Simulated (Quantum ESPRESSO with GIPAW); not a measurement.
## Solid-state NMR of C3H9ClN by GIPAW

Aim: the magnetic shielding of every site in C3H9ClN.

Method: DFT, PBEsol, plane-wave PAW (pslibrary 1.0.0 recipes), scalar-relativistic, GIPAW; a patched development version of the program, in Quantum ESPRESSO with GIPAW 8.0dev (patched build).

### 1. The starting structure

The cell holds 28 atoms: 2 Cl, 2 N, 6 C and 18 H. Its edges and angles: a = 5.770 Å, b = 6.147 Å, c = 8.075 Å, α = 76.6°, β = 78.1°, γ = 71.7°.

The cell is an entry of the Crystallography Open Database; it need not be the form that is stable at ambient conditions.

This structure had its atoms relaxed beforehand (DFT, PBEsol, plane-wave PAW (pslibrary 1.0.0 recipes), Quantum ESPRESSO with GIPAW), starting from the database entry, since shieldings follow bond lengths closely.

### 2. Self-consistent run

The shielding is a linear response of the occupied states, which this run provides. It is converged far beyond what an energy needs, since the response uses the wavefunctions themselves. No empty states are asked for: the response is solved without them. The mesh has a spacing of 0.41 Å⁻¹ at most. The PAW files were made with ld1.x from the pslibrary 1.0.0 recipes, with GIPAW reconstruction switched on.

scf.in

```
&control
  calculation = 'scf'
  prefix = 'x'
  outdir = './tmp/'
  pseudo_dir = './'
/
&system
  ibrav = 0
  nat = 28
  ntyp = 4
  ecutwfc = 55
  ecutrho = 340
  nbnd = 33
/
&electrons
  conv_thr = 1.0d-10
  mixing_beta = 0.7
  electron_maxstep = 100
/
ATOMIC_SPECIES
  Cl 35.450 Cl.pbesol-n-kjpaw_psl.1.0.0-gipaw.UPF
  N 14.007 N.pbesol-n-kjpaw_psl.1.0.0-gipaw.UPF
  C 12.011 C.pbesol-n-kjpaw_psl.1.0.0-gipaw.UPF
  H 1.008 H.pbesol-kjpaw_psl.1.0.0-gipaw.UPF
CELL_PARAMETERS angstrom
  5.77000000 0.00000000 0.00000000
  1.92696153 5.83684334 0.00000000
  1.66923576 1.41241112 7.77331151
ATOMIC_POSITIONS crystal
  Cl 0.38300644 0.26387420 0.23076945
  Cl 0.61699356 0.73612579 0.76923055
  N 0.16182911 0.14152361 0.79422966
  N 0.83817089 0.85847639 0.20577034
  C 0.02309189 0.11894700 0.97154293
  C 0.97690811 0.88105300 0.02845707
  C 0.01239954 0.15512166 0.66124310
  C 0.98760046 0.84487834 0.33875690
  C 0.25837767 0.34776039 0.75502173
  C 0.74162233 0.65223961 0.24497827
  H 0.84823231 0.26029833 0.97122916
  H 0.15176769 0.73970167 0.02877084
  H 0.13603982 0.14791257 0.05528866
  H 0.86396018 0.85208743 0.94471134
  H 0.13127586 0.16219073 0.53528618
  H 0.86872414 0.83780927 0.46471382
  H 0.85889647 0.31620570 0.66258095
  H 0.14110353 0.68379430 0.33741905
  H 0.93912346 0.00319850 0.68976379
  H 0.06087654 0.99680150 0.31023621
  H 0.09971471 0.50469584 0.75441311
  H 0.90028529 0.49530416 0.24558689
  H 0.37100096 0.35015024 0.62732577
  H 0.62899904 0.64984976 0.37267423
  H 0.36968132 0.33636358 0.85363214
  H 0.63031868 0.66363642 0.14636786
  H 0.32125771 -0.00976653 0.78783307
  H 0.67874229 1.00976653 0.21216693
K_POINTS automatic
  3 3 2 0 0 0
```

On the command line:

```console
> mpirun -np 4 pw.x -nk 4 -in scf.in > scf.out
```

The log of the run:

```text
[...]
as large as its charge; the limit is 4.5
     Functions over the limit replaced by smooth ones with the moment of the charge, as mend_augmentation asks: 2
     This moves results (see INPUT_PW). Waves and levels in the save fit builds from 8.0dev_s219 on
     using ibrav=0 with symmetry is DISCOURAGED, use correct ibrav instead

     bravais-lattice index     =            0
     lattice parameter (alat)  =      10.9037  a.u.
     unit-cell volume          =    1766.6744 (a.u.)^3
     number of atoms/cell      =           28
     number of atomic types    =            4
     number of electrons       =        66.00
     number of Kohn-Sham states=           33
     kinetic-energy cutoff     =      55.0000  Ry
     charge density cutoff     =     340.0000  Ry
     scf convergence threshold =      1.0E-10
     mixing beta               =       0.7000
     number of iterations used =            8  plain     mixing
     Exchange-correlation= SLA-PW-PSX-PSC
                           (   1   4  10   8   0   0   0)
[...]
Cl                7.00    35.45000     Cl( 1.00)
     N                 5.00    14.00700     N ( 1.00)
     C                 4.00    12.01100     C ( 1.00)
     H                 1.00     1.00800     H ( 1.00)

      2 Sym. Ops., with inversion, found
[...]
number of k points=    10
[...]
Dense  grid:   187013 G-vectors     FFT dimensions: (  64,  72,  90)

     Smooth grid:    97313 G-vectors     FFT dimensions: (  54,  60,  75)

     Check: negative core charge=   -0.000007

     Initial potential from superposition of free atoms

     starting charge      65.9995, renormalised to      66.0000
     Starting wfcs are   58 randomized atomic wfcs

     Self-consistent Calculation

     iteration #  1     ecut=    55.00 Ry     beta= 0.70
     Davidson diagonalization with overlap
     ethr =  1.00E-02,  avg # of iterations =  2.0

     total energy              =    -340.99144505 Ry
     estimated scf accuracy    <       1.94743878 Ry

     iteration #  2     ecut=    55.00 Ry     beta= 0.70
     Davidson diagonalization with overlap
     ethr =  2.95E-03,  avg # of iterations =  2.0

     total energy              =    -341.36932115 Ry
     estimated scf accuracy    <       0.27398932 Ry

     iteration #  3     ecut=    55.00 Ry     beta= 0.70
     Davidson diagonalization with overlap
     ethr =  4.15E-04,  avg # of iterations =  2.0

     total energy              =    -341.40792974 Ry
     estimated scf accuracy    <       0.01410479 Ry

[...]
total energy              =    -341.41143081 Ry
[...]
iteration # 13     ecut=    55.00 Ry     beta= 0.70
     Davidson diagonalization with overlap
     ethr =  2.21E-13,  avg # of iterations =  5.0

     total energy              =    -341.41143081 Ry
     estimated scf accuracy    <          1.3E-10 Ry

     iteration # 14     ecut=    55.00 Ry     beta= 0.70
     Davidson diagonalization with overlap
     ethr =  1.97E-13,  avg # of iterations =  3.0

     End of self-consistent calculation
     [one-electron energies left out]

!    total energy              =    -341.41143081 Ry
     total all-electron energy =     -2538.127884 Ry
     estimated scf accuracy    <          4.6E-12 Ry

     The total energy is the sum of the following terms:
     one-electron contribution =    -131.59290265 Ry
     hartree contribution      =      87.49577177 Ry
     xc contribution           =     -72.84062921 Ry
     ewald contribution        =     -85.62707872 Ry
     one-center paw contrib.   =    -138.84659200 Ry

     convergence has been achieved in  14 iterations
[...]
JOB DONE.
```

Wall time 72 s (4 MPI ranks of Arm Neoverse V1, shared host); peak memory 1.5 GiB.

It converged in 14 cycles to an estimated accuracy of 5e-12 Ry, on 10 irreducible k-points.

### 3. Shieldings

The job finds the current that a weak uniform field induces (applied as a long wave, q_gipaw) and the field that this current makes at each nucleus. On atoms with p or d valence electrons much of the paramagnetic part arises close to the nucleus, where the PAW partial waves rebuild the true states. pawproj makes the reconstruction use the PAW data sets' own projectors.

nmr.in

```
&inputgipaw
  job = 'nmr'
  prefix = 'x'
  tmp_dir = './tmp/'
  restart_mode = 'from_scratch'
  verbosity = 'low'
  q_gipaw = 0.01
  spline_ps = .true.
  conv_threshold = 1.0d-11
  use_nmr_macroscopic_shape = .false.
  pawproj(1) = .true.
  pawproj(2) = .true.
  pawproj(3) = .true.
  pawproj(4) = .true.
/
```

On the command line:

```console
> mpirun -np 4 gipaw.x -in nmr.in > nmr.out
```

The log of the run:

```text
[banner, memory and clock lines left out]
[a note of our patched build left out]

     Parallelizing q-star over 1 images

     IMPORTANT: XC functional enforced from input :
     Exchange-correlation= PBESOL
                           (   1   4  10   8   0   0   0)
     Any further DFT definition will be discarded
     Please, verify this is what you really want

     In N.pbesol-n-kjpaw_psl.1.0.0-gipaw.UPF the largest augmentation function (projectors 1 and 4, L = 1) is 9.4 times
     as large as its charge; the limit is 4.5
     Functions over the limit replaced by smooth ones with the moment of the charge, as in the saved run: 2

     Check: negative core charge=   -0.000007
[...]
projs nearly linearly dependent: l=0  n1,n2= 1, 2  s=  0.99970544
[...]
alpha_pv=     38.3251 eV

     spline_ps is .false., expect some extrapolation errors

     q-space interpolation up to    66.00 Rydberg

     GIPAW job: nmr
     NMR macroscopic correction: no
[...]
Computing the magnetic susceptibility     isolve=0    ethr=  0.1000E-10
     Starting from scratch
     k-point #    1 of    10      pool #  1    cpu time:       1.8
[...]
End of magnetic susceptibility calculation

     f-sum rule (1st term):
           -66.2677         -0.0074         -0.0031
            -0.0074        -66.2605         -0.0028
            -0.0031         -0.0027        -66.2874

     f-sum rule (2nd term):
            -0.6875          0.0073          0.0001
             0.0073         -0.6943          0.0002
             0.0001          0.0001         -0.6808

     f-sum rule (should be   -66.9536):
           -66.9553         -0.0001         -0.0030
            -0.0001        -66.9549         -0.0026
            -0.0030         -0.0026        -66.9682

[... susceptibilities left out ...]
     Contributions to the NMR chemical shifts: -------------------------------

     Macroscopic shape contribution in ppm:                    0.00
             0.0000          0.0000          0.0000
             0.0000          0.0000          0.0000
             0.0000          0.0000          0.0000

     Core contribution in ppm:

     Atom  1  Cl  pos: (  0.537891  0.323420  0.310891)  core sigma:        1049.87
     Atom  2  Cl  pos: (  1.085367  0.932950  1.036303)  core sigma:        1049.87
     Atom  3  N   pos: (  0.438860  0.337579  1.069982)  core sigma:         235.22
     Atom  4  N   pos: (  1.184398  0.918791  0.277213)  core sigma:         235.22
     Atom  5  C   pos: (  0.343879  0.358144  1.308857)  core sigma:         199.99
     Atom  6  C   pos: (  1.279379  0.898226  0.038337)  core sigma:         199.99
     Atom  7  C   pos: (  0.255499  0.318781  0.890823)  core sigma:         199.99
     Atom  8  C   pos: (  1.367759  0.937589  0.456371)  core sigma:         199.99
     Atom  9  C   pos: (  0.592941  0.536607  1.017161)  core sigma:         199.99
     Atom 10  C   pos: (  1.030317  0.719763  0.330033)  core sigma:         199.99
     Atom 11  H   pos: (  1.216134  0.501056  1.308434)  core sigma:           0.00
     Atom 12  H   pos: (  0.407123  0.755314  0.038760)  core sigma:           0.00
     Atom 13  H   pos: (  0.201432  0.163160  0.074485)  core sigma:           0.00
     Atom 14  H   pos: (  1.421826  1.093210  1.272710)  core sigma:           0.00
     Atom 15  H   pos: (  0.340297  0.295100  0.721135)  core sigma:           0.00
     Atom 16  H   pos: (  1.282960  0.961270  0.626060)  core sigma:           0.00
     Atom 17  H   pos: (  1.156179  0.482059  0.892625)  core sigma:           0.00
     Atom 18  H   pos: (  0.467079  0.774311  0.454569)  core sigma:           0.00
     Atom 19  H   pos: (  1.139737  0.172080  0.929246)  core sigma:           0.00
     Atom 20  H   pos: (  0.483520  1.084290  0.417948)  core sigma:           0.00
[...]
Atom 27  H   pos: (  0.545913  0.182970  1.061364)  core sigma:           0.00
     Atom 28  H   pos: (  1.077345  1.073400  0.285830)  core sigma:           0.00

     Bare contribution in ppm:

     Atom  1  Cl  pos: (  0.537891  0.323420  0.310891)  bare sigma:          76.46
[...]
Atom  2  Cl  pos: (  1.085367  0.932950  1.036303)  bare sigma:          76.46
[...]
Atom  3  N   pos: (  0.438860  0.337579  1.069982)  bare sigma:          27.12
[...]
Atom  4  N   pos: (  1.184398  0.918791  0.277213)  bare sigma:          27.12
[...]
Atom  5  C   pos: (  0.343879  0.358144  1.308857)  bare sigma:         -18.31
[...]
Atom  6  C   pos: (  1.279379  0.898226  0.038337)  bare sigma:         -18.31
[...]
Atom  7  C   pos: (  0.255499  0.318781  0.890823)  bare sigma:         -12.27
[...]
Atom  8  C   pos: (  1.367759  0.937589  0.456371)  bare sigma:         -12.27
[...]
Atom  9  C   pos: (  0.592941  0.536607  1.017161)  bare sigma:         -14.49
[...]
Atom 10  C   pos: (  1.030317  0.719763  0.330033)  bare sigma:         -14.49
[...]
Atom 11  H   pos: (  1.216134  0.501056  1.308434)  bare sigma:          18.73
[...]
Atom 28  H   pos: (  1.077345  1.073400  0.285830)  para_lq sigma:           0.00
[...]
Total NMR chemical shifts in ppm: ---------------------------------------
     (adopting the Simpson convention for anisotropy and asymmetry)-----------

     Atom  1  Cl  pos: (  0.537891  0.323420  0.310891)  Total sigma:         854.33
           866.8780        -49.5965        -23.2602
           -43.5322        869.6474         12.4147
           -18.2651          7.9932        826.4661

     Cl      1    anisotropy:     98.44    eta:    0.2312
[...]
Atom  2  Cl  pos: (  1.085367  0.932950  1.036303)  Total sigma:         854.33
[... its tensor is left out ...]
     Atom  3  N   pos: (  0.438860  0.337579  1.069982)  Total sigma:         174.61
           175.9934          1.6192         -4.5736
            -4.8965        172.1913          0.1228
            -7.5245         -0.4539        175.6541

     N       3    anisotropy:     11.07    eta:    0.4617
[...]
Atom  4  N   pos: (  1.184398  0.918791  0.277213)  Total sigma:         174.61
[... its tensor is left out ...]
     Atom  5  C   pos: (  0.343879  0.358144  1.308857)  Total sigma:         115.67
            98.9233          2.7019        -21.6464
             2.8488        101.5085          4.1388
           -16.8501          6.0726        146.5839

     C       5    anisotropy:     57.01    eta:    0.3296
[...]
Atom  6  C   pos: (  1.279379  0.898226  0.038337)  Total sigma:         115.67
[... its tensor is left out ...]
     Atom  7  C   pos: (  0.255499  0.318781  0.890823)  Total sigma:         125.61
           135.6750          4.4868         28.0962
             0.7252        106.1855          3.8636
            26.7872          4.7541        134.9824

     C       7    anisotropy:     56.36    eta:    0.0864
[...]
Atom  8  C   pos: (  1.367759  0.937589  0.456371)  Total sigma:         125.61
[... its tensor is left out ...]
     Atom  9  C   pos: (  0.592941  0.536607  1.017161)  Total sigma:         121.74
           126.5759         33.6586         -3.1871
            37.6931        128.6872        -10.5647
            -4.3031         -8.5883        109.9536

     C       9    anisotropy:     64.84    eta:    0.4204
[...]
Atom 10  C   pos: (  1.030317  0.719763  0.330033)  Total sigma:         121.74
[... its tensor is left out ...]
     Atom 11  H   pos: (  1.216134  0.501056  1.308434)  Total sigma:          19.81
            18.8720         -3.1920         -2.5323
            -3.4664         21.8407         -0.8369
            -3.6242         -0.2527         18.7296

     H      11    anisotropy:     -7.80    eta:    0.7378
[...]
Atom 12  H   pos: (  0.407123  0.755314  0.038760)  Total sigma:          19.81
[... its tensor is left out ...]
     Atom 13  H   pos: (  0.201432  0.163160  0.074485)  Total sigma:          18.18
            19.5290          3.9985          3.9515
             4.1428         14.4229          1.8493
             4.7237          1.4633         20.5887

     H      13    anisotropy:     11.48    eta:    0.5878
[...]
Atom 14  H   pos: (  1.421826  1.093210  1.272710)  Total sigma:          18.18
[... its tensor is left out ...]
     Atom 15  H   pos: (  0.340297  0.295100  0.721135)  Total sigma:          19.29
            15.8317          0.2130         -1.4869
            -0.2883         13.8865          1.6441
            -2.5004          1.6438         28.1618

     H      15    anisotropy:     14.04    eta:    0.1989
[...]
Atom 16  H   pos: (  1.282960  0.961270  0.626060)  Total sigma:          19.29
[... its tensor is left out ...]
     Atom 17  H   pos: (  1.156179  0.482059  0.892625)  Total sigma:          20.39
            20.1037         -4.3405          1.2007
            -3.1275         22.8671          0.2326
             1.9969         -0.3970         18.1970

     H      17    anisotropy:      7.82    eta:    0.4934
[...]
Atom 18  H   pos: (  0.467079  0.774311  0.454569)  Total sigma:          20.39
[... its tensor is left out ...]
     Atom 19  H   pos: (  1.139737  0.172080  0.929246)  Total sigma:          19.61
            22.1338          6.9260          0.5279
             5.8374         18.8275         -0.1241
             1.6578          0.4874         17.8599

     H      19    anisotropy:     11.35    eta:    0.5296
[...]
Atom 20  H   pos: (  0.483520  1.084290  0.417948)  Total sigma:          19.61
[... its tensor is left out ...]
     Atom 21  H   pos: (  0.486512  0.695212  1.016341)  Total sigma:          19.91
            19.8161         -2.0422          0.0342
            -2.8730         24.4575         -0.3948
             0.0975         -0.5844         15.4684

     H      21    anisotropy:      8.44    eta:    0.5904
[...]
Atom 22  H   pos: (  1.136745  0.561158  0.330853)  Total sigma:          19.91
[... its tensor is left out ...]
     Atom 23  H   pos: (  0.669420  0.507767  0.845130)  Total sigma:          20.85
            20.7339          1.4351         -3.4206
             2.3201         18.8800         -1.6568
            -2.5702         -0.2492         22.9439

     H      23    anisotropy:      7.06    eta:    0.4114
[...]
Atom 24  H   pos: (  0.953837  0.748603  0.502065)  Total sigma:          20.85
[... its tensor is left out ...]
     Atom 25  H   pos: (  0.728966  0.549217  1.150008)  Total sigma:          19.86
            22.4834          3.3427          3.7255
             4.3859         18.4354          1.1370
             2.5790          0.1257         18.6757

     H      25    anisotropy:      9.32    eta:    0.3916
[...]
Atom 26  H   pos: (  0.894292  0.707153  0.197186)  Total sigma:          19.86
[... its tensor is left out ...]
     Atom 27  H   pos: (  0.545913  0.182970  1.061364)  Total sigma:          11.05
            12.2613        -17.4155         -2.0552
           -18.1122         21.7923          1.6839
            -2.2223          1.2839         -0.9038

     H      27    anisotropy:     36.81    eta:    0.0657
[...]
Atom 28  H   pos: (  1.077345  1.073400  0.285830)  Total sigma:          11.05
[... its tensor is left out ...]
```

Elapsed: 10 min, on 4 MPI ranks; peak memory 0.86 GiB; 41 min of CPU time.

[end of part 1 of 2]

[Banner, clock, file and message-heading lines were taken out of the pw.x and gipaw.x logs.]

[Logs are printed without paths, hosts, clocks, repeated set-up lines and the standing remarks that a program may print on its own settings, such as how far it seeks lower states.]

[Hosts, paths, dates, database ids (printed as entryN), source tags and the programs' standing remarks are cut or masked in the printed files.]

[Where no reference line passes its bar on scatter, no shift is given, so a measured shift of this compound may stand uncompared.]
